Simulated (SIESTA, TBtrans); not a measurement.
# 5 atomic layers of AlP(001), P-terminated, between Pt(100) leads (relaxed at zero bias, lead layers held): electron transport

A study of how the conductance of 5 atomic layers of AlP(001), P-terminated, between Pt(100) leads (relaxed at zero bias, lead layers held) changes with the level of theory. The current runs along the third cell vector; the first and last atoms are layers of the leads.

Method: PBE, numerical atomic orbitals (DZP), PseudoDojo norm-conserving files converted to PSML; other levels are named step by step, in the first sound run; inputs show where later runs differ, in SIESTA 5.4.2 and TBtrans 5.4.2.

Most raw output is cut from this account.

### 1. The structure

The cell holds 31 atoms: 26 Pt, 3 P and 2 Al. Cell: a = 3.970 Å, b = 3.970 Å, c = 32.308 Å, α = 90.0°, β = 90.0°, γ = 90.0°. Regions: left electrode layer, 8 atoms (8 Pt); scattering region, 15 atoms (10 Pt, 3 P and 2 Al); right electrode layer, 8 atoms (8 Pt). The structure's axis is c.

### 2. Relaxing the channel

The cell was put together by a script, and a conductance hangs on how the channel binds, so the channel relaxes first, in a cell of fixed length. The input lists the atoms that are held; the electrode layers are among them, since they must match the electrode run.

RELAX.fdf

```
SystemLabel RELAX
NumberOfAtoms 31
NumberOfSpecies 3
%block ChemicalSpeciesLabel
  1 78 Pt
  2 15 P
  3 13 Al
%endblock ChemicalSpeciesLabel
LatticeConstant 1.0 Ang
%block LatticeVectors
  3.970000 0.000000 0.000000
  0.000000 3.970000 0.000000
  0.000000 0.000000 32.308392
%endblock LatticeVectors
AtomicCoordinatesFormat Ang
%block AtomicCoordinatesAndAtomicSpecies
  0.000000 0.000000 0.992500 1
  1.985000 1.985000 0.992500 1
  1.985000 0.000000 2.977500 1
  0.000000 1.985000 2.977500 1
  0.000000 0.000000 4.962500 1
  1.985000 1.985000 4.962500 1
  1.985000 0.000000 6.947500 1
  0.000000 1.985000 6.947500 1
  0.000000 0.000000 8.932500 1
  1.985000 1.985000 8.932500 1
  1.985000 0.000000 10.917500 1
  0.000000 1.985000 10.917500 1
  0.000000 0.000000 12.453688 2
  1.985000 0.000000 13.807692 3
  1.985000 1.985000 15.161696 2
  0.000000 1.985000 16.515700 3
  0.000000 0.000000 17.869703 2
  1.985000 0.000000 19.405892 1
  0.000000 1.985000 19.405892 1
  0.000000 0.000000 21.390892 1
  1.985000 1.985000 21.390892 1
  1.985000 0.000000 23.375892 1
  0.000000 1.985000 23.375892 1
  0.000000 0.000000 25.360892 1
  1.985000 1.985000 25.360892 1
  1.985000 0.000000 27.345892 1
  0.000000 1.985000 27.345892 1
  0.000000 0.000000 29.330892 1
  1.985000 1.985000 29.330892 1
  1.985000 0.000000 31.315892 1
  0.000000 1.985000 31.315892 1
%endblock AtomicCoordinatesAndAtomicSpecies
XC.Functional GGA
XC.Authors PBE
PAO.BasisSize DZP
PAO.EnergyShift 0.01 Ry
PAO.SplitNorm 0.15
Mesh.Cutoff 200 Ry
ElectronicTemperature 1200 K
Spin non-polarized
MaxSCFIterations 100
SCF.MustConverge false
SCF.DM.Tolerance 0.001
SCF.H.Tolerance 0.01 eV
SCF.Mixer.Method Pulay
SCF.Mixer.Weight 0.1
SCF.Mixer.History 8
WriteMullikenPop 1
%block kgrid.MonkhorstPack
  4 0 0 0.0
  0 4 0 0.0
  0 0 1 0.0
%endblock kgrid.MonkhorstPack
Diag.ParallelOverK true
MD.TypeOfRun Broyden
MD.Steps 14
MD.MaxForceTol 0.1 eV/Ang
MD.MaxDispl 0.15 Ang
Geometry.Must.Converge false
WriteForces true
WriteMDXmol true
%block Geometry.Constraints
  atom [1 -- 8]
  atom [24 -- 31]
%endblock Geometry.Constraints
```

Command:

```
$ OMP_NUM_THREADS=1 mpirun -n 4 siesta RELAX.fdf > relax.out
```

Wall time 5.8 min (4 MPI ranks of Arm Neoverse V1, shared host); peak memory 1.2 GiB.

The steps of the relaxation:

```
step  energy less that of the first step (eV)
   1                                   0.0000
   2                                  -0.1743
   3                                  -0.3306
   4                                  -0.3493
```

The atoms that moved most (Å):

```
atom     dx     dy      dz  length
Pt18  0.000  0.000  -0.111   0.111
Pt12  0.000  0.000   0.110   0.110
 P17  0.000  0.000   0.078   0.078
 P13  0.000  0.000  -0.077   0.077
Pt19  0.000  0.000  -0.047   0.047
Pt11  0.000  0.000   0.046   0.046
Pt21  0.000  0.000   0.040   0.040
Pt10  0.000  0.000  -0.033   0.033
```

Final coordinates:

```xyz
31
Lattice="3.9700 0.0000 0.0000 0.0000 3.9700 0.0000 0.0000 0.0000 32.3084" Properties=species:S:1:pos:R:3 pbc="T T T"
Pt    0.0000    0.0000    0.9925
Pt    1.9850    1.9850    0.9925
Pt    1.9850    0.0000    2.9775
Pt    0.0000    1.9850    2.9775
Pt    0.0000    0.0000    4.9625
Pt    1.9850    1.9850    4.9625
Pt    1.9850    0.0000    6.9475
Pt    0.0000    1.9850    6.9475
Pt    0.0000    0.0000    8.9587
Pt    1.9850    1.9850    8.8998
Pt    1.9850    0.0000   10.9634
Pt    0.0000    1.9850   11.0279
P     0.0000    0.0000   12.3765
Al    1.9850    0.0000   13.7906
P     1.9850    1.9850   15.1616
Al    0.0000    1.9850   16.5322
P     0.0000    0.0000   17.9475
Pt    1.9850    0.0000   19.2954
Pt    0.0000    1.9850   19.3592
Pt    0.0000    0.0000   21.3688
Pt    1.9850    1.9850   21.4305
Pt    1.9850    0.0000   23.3953
Pt    0.0000    1.9850   23.3811
Pt    0.0000    0.0000   25.3609
Pt    1.9850    1.9850   25.3609
Pt    1.9850    0.0000   27.3459
Pt    0.0000    1.9850   27.3459
Pt    0.0000    0.0000   29.3309
Pt    1.9850    1.9850   29.3309
Pt    1.9850    0.0000   31.3159
Pt    0.0000    1.9850   31.3159
```

This step gave:

* free energy: -93058.5799 eV
* Fermi energy: -2.438 eV
* orbitals: 559
* largest force component on a free atom: 0.09033 eV/Å
* geometry steps: 5

The path lists 4 of the run's 5 geometries; the energy of the last one is missing from the table. From the first geometry to the last the energy changes by -0.353 eV.

### 3. Bulk run of the lead

This step: PBE, numerical atomic orbitals (DZP), PseudoDojo norm-conserving files converted to PSML; periodic bulk run (SIESTA 5.4.2).

System of this step: principal layer of the lead. The cell holds 8 atoms: 8 Pt. Its edges and angles: a = 3.970 Å, b = 3.970 Å, c = 7.940 Å, α = 90.0°, β = 90.0°, γ = 90.0°. The structure's axis is c.

First the electrode alone: a periodic run of one principal layer, saved for the self-energies. Its Fermi level is the reference for all that follows.

ELEC.fdf

```
SystemLabel ELEC
NumberOfAtoms 8
NumberOfSpecies 3
%block ChemicalSpeciesLabel
  1 78 Pt
  2 15 P
  3 13 Al
%endblock ChemicalSpeciesLabel
LatticeConstant 1.0 Ang
%block LatticeVectors
  3.970000 0.000000 0.000000
  0.000000 3.970000 0.000000
  0.000000 0.000000 7.940000
%endblock LatticeVectors
AtomicCoordinatesFormat Ang
%block AtomicCoordinatesAndAtomicSpecies
  0.000000 0.000000 0.992500 1
  1.985000 1.985000 0.992500 1
  1.985000 0.000000 2.977500 1
  0.000000 1.985000 2.977500 1
  0.000000 0.000000 4.962500 1
  1.985000 1.985000 4.962500 1
  1.985000 0.000000 6.947500 1
  0.000000 1.985000 6.947500 1
%endblock AtomicCoordinatesAndAtomicSpecies
XC.Functional GGA
XC.Authors PBE
PAO.BasisSize DZP
PAO.EnergyShift 0.01 Ry
PAO.SplitNorm 0.15
Mesh.Cutoff 300 Ry
ElectronicTemperature 300 K
Spin non-polarized
MaxSCFIterations 200
SCF.MustConverge true
SCF.DM.Tolerance 0.0001
SCF.H.Tolerance 0.001 eV
SCF.Mixer.Method Pulay
SCF.Mixer.Weight 0.05
SCF.Mixer.History 10
WriteMullikenPop 1
%block kgrid.MonkhorstPack
  8 0 0 0.0
  0 8 0 0.0
  0 0 12 0.0
%endblock kgrid.MonkhorstPack
Diag.ParallelOverK true
TS.HS.Save true
TS.DE.Save true
```

Command:

```
$ OMP_NUM_THREADS=1 mpirun -n 4 siesta ELEC.fdf > periodic.lead.out
```

It took 24 s on 4 MPI ranks; peak memory 0.82 GiB.

Numbers from this step:

```
free energy                                    : -28419.9113 eV
Fermi energy                                   : -2.060 eV
orbitals                                       : 152
largest coupling past the next principal layer : 0 eV
```

SIESTA lists orbital radii in bohr. The longest on the lead's atoms, 6.39 bohr, is 3.38 Å, so two such orbitals overlap up to 6.77 Å; the nearest atoms of layers two apart are 10.12 Å apart. The projectors of the pseudopotentials let the Hamiltonian reach a little farther than the overlap.

The open system couples each principal layer to its neighbours alone. The stored Hamiltonian has no element past the next layer.

### 4. Self-consistent junction, 0 V, case PBE, DZP, periodic

This step: PBE, numerical atomic orbitals (DZP), PseudoDojo norm-conserving files converted to PSML; periodic run of the junction (SIESTA 5.4.2).

System of this step: 5 atomic layers of AlP(001), P-terminated, between Pt(100) leads as built, then relaxed. The cell holds 31 atoms: 26 Pt, 3 P and 2 Al. Its edges and angles: a = 3.970 Å, b = 3.970 Å, c = 32.308 Å, α = 90.0°, β = 90.0°, γ = 90.0°. Regions: left electrode layer, 8 atoms (8 Pt); scattering region, 15 atoms (10 Pt, 3 P and 2 Al); right electrode layer, 8 atoms (8 Pt). The structure's axis is c.

The junction runs as a periodic cell, and its Hamiltonian is saved for the transmission.

DEV.fdf

```
SystemLabel DEV
NumberOfAtoms 31
NumberOfSpecies 3
%block ChemicalSpeciesLabel
  1 78 Pt
  2 15 P
  3 13 Al
%endblock ChemicalSpeciesLabel
LatticeConstant 1.0 Ang
%block LatticeVectors
  3.970000 0.000000 0.000000
  0.000000 3.970000 0.000000
  0.000000 0.000000 32.308392
%endblock LatticeVectors
AtomicCoordinatesFormat Ang
%block AtomicCoordinatesAndAtomicSpecies
  0.000000 0.000000 0.992500 1
  1.985000 1.985000 0.992500 1
  1.985000 0.000000 2.977500 1
  0.000000 1.985000 2.977500 1
  0.000000 0.000000 4.962500 1
  1.985000 1.985000 4.962500 1
  1.985000 0.000000 6.947500 1
  0.000000 1.985000 6.947500 1
  0.000000 -0.000000 8.958682 1
  1.985000 1.985000 8.899819 1
  1.985000 0.000000 10.963438 1
  0.000000 1.985000 11.027878 1
  0.000000 -0.000000 12.376457 2
  1.985000 0.000000 13.790638 3
  1.985000 1.985000 15.161599 2
  0.000000 1.985000 16.532187 3
  0.000000 0.000000 17.947472 2
  1.985000 0.000000 19.295372 1
  -0.000000 1.985000 19.359198 1
  0.000000 0.000000 21.368843 1
  1.985000 1.985000 21.430544 1
  1.985000 0.000000 23.395348 1
  0.000000 1.985000 23.381078 1
  0.000000 0.000000 25.360892 1
  1.985000 1.985000 25.360892 1
  1.985000 0.000000 27.345892 1
  0.000000 1.985000 27.345892 1
  0.000000 0.000000 29.330892 1
  1.985000 1.985000 29.330892 1
  1.985000 0.000000 31.315892 1
  0.000000 1.985000 31.315892 1
%endblock AtomicCoordinatesAndAtomicSpecies
XC.Functional GGA
XC.Authors PBE
PAO.BasisSize DZP
PAO.EnergyShift 0.01 Ry
PAO.SplitNorm 0.15
Mesh.Cutoff 300 Ry
ElectronicTemperature 300 K
Spin non-polarized
MaxSCFIterations 200
SCF.MustConverge true
SCF.DM.Tolerance 0.0001
SCF.H.Tolerance 0.001 eV
SCF.Mixer.Method Pulay
SCF.Mixer.Weight 0.05
SCF.Mixer.History 10
WriteMullikenPop 1
%block kgrid.MonkhorstPack
  8 0 0 0.0
  0 8 0 0.0
  0 0 2 0.0
%endblock kgrid.MonkhorstPack
%block TS.Elecs
  Left
  Right
%endblock TS.Elecs
%block TS.Elec.Left
  HS ELEC.TSHS
  DM-init bulk
  chemical-potential Left
  semi-inf-direction -A3
  electrode-position 1
  bulk true
  Eta 0.0001 eV
  Out-of-core true
  tbt.Out-of-core false
%endblock TS.Elec.Left
%block TS.Elec.Right
  HS ELEC.TSHS
  DM-init bulk
  chemical-potential Right
  semi-inf-direction +A3
  electrode-position end -1
  bulk true
  Eta 0.0001 eV
  Out-of-core true
  tbt.Out-of-core false
%endblock TS.Elec.Right
%block TS.ChemPots
  Left
  Right
%endblock TS.ChemPots
%block TS.ChemPot.Left
  mu V/2
  contour.eq
    begin
      C-Left
      T-Left
    end
%endblock TS.ChemPot.Left
%block TS.Contour.C-Left
  part circle
  from -120.0 eV + V/2 to -10 kT + V/2
  points 40
  method g-legendre
%endblock TS.Contour.C-Left
%block TS.Contour.T-Left
  part tail
  from prev to inf
  points 10
  method g-fermi
%endblock TS.Contour.T-Left
%block TS.ChemPot.Right
  mu -V/2
  contour.eq
    begin
      C-Right
      T-Right
    end
%endblock TS.ChemPot.Right
%block TS.Contour.C-Right
  part circle
  from -120.0 eV - V/2 to -10 kT - V/2
  points 40
  method g-legendre
%endblock TS.Contour.C-Right
%block TS.Contour.T-Right
  part tail
  from prev to inf
  points 10
  method g-fermi
%endblock TS.Contour.T-Right
TS.Elecs.Neglect.Principal true
TS.Contours.Eq.Pole 2.5 eV
%block TS.Contours.nEq
  neq
%endblock TS.Contours.nEq
%block TS.Contour.nEq.neq
  part line
  from -|V|/2 - 5 kT to |V|/2 + 5 kT
  delta 0.02 eV
  method mid-rule
%endblock TS.Contour.nEq.neq
Diag.ParallelOverK true
SaveElectrostaticPotential true
DM.UseSaveDM true
SolutionMethod diagon
TS.HS.Save true
```

Command:

```
$ OMP_NUM_THREADS=1 mpirun -n 4 siesta DEV.fdf > periodic.scf0.out
```

It took 8.5 min on 4 MPI ranks; peak memory 1.4 GiB.

This step gave:

- free energy: -93058.0747 eV
- Fermi energy: -2.440 eV
- orbitals: 559
- lead step: 0.008275 eV

This run is periodic; the leads' self-energies come in only at the next step. Counted from each run's Fermi level, the end layer's on-site energies lie 0.0083 eV from those of the bulk electrode, a small step on average.

(Continued in part 2 of 2.)

[Logs are printed without paths, hosts, clocks, repeated set-up lines and the standing remarks that a program may print on its own settings, such as how far it seeks lower states.]

[Hosts, paths, dates, database ids (printed as entryN), source tags and the programs' standing remarks are cut or masked in the printed files.]
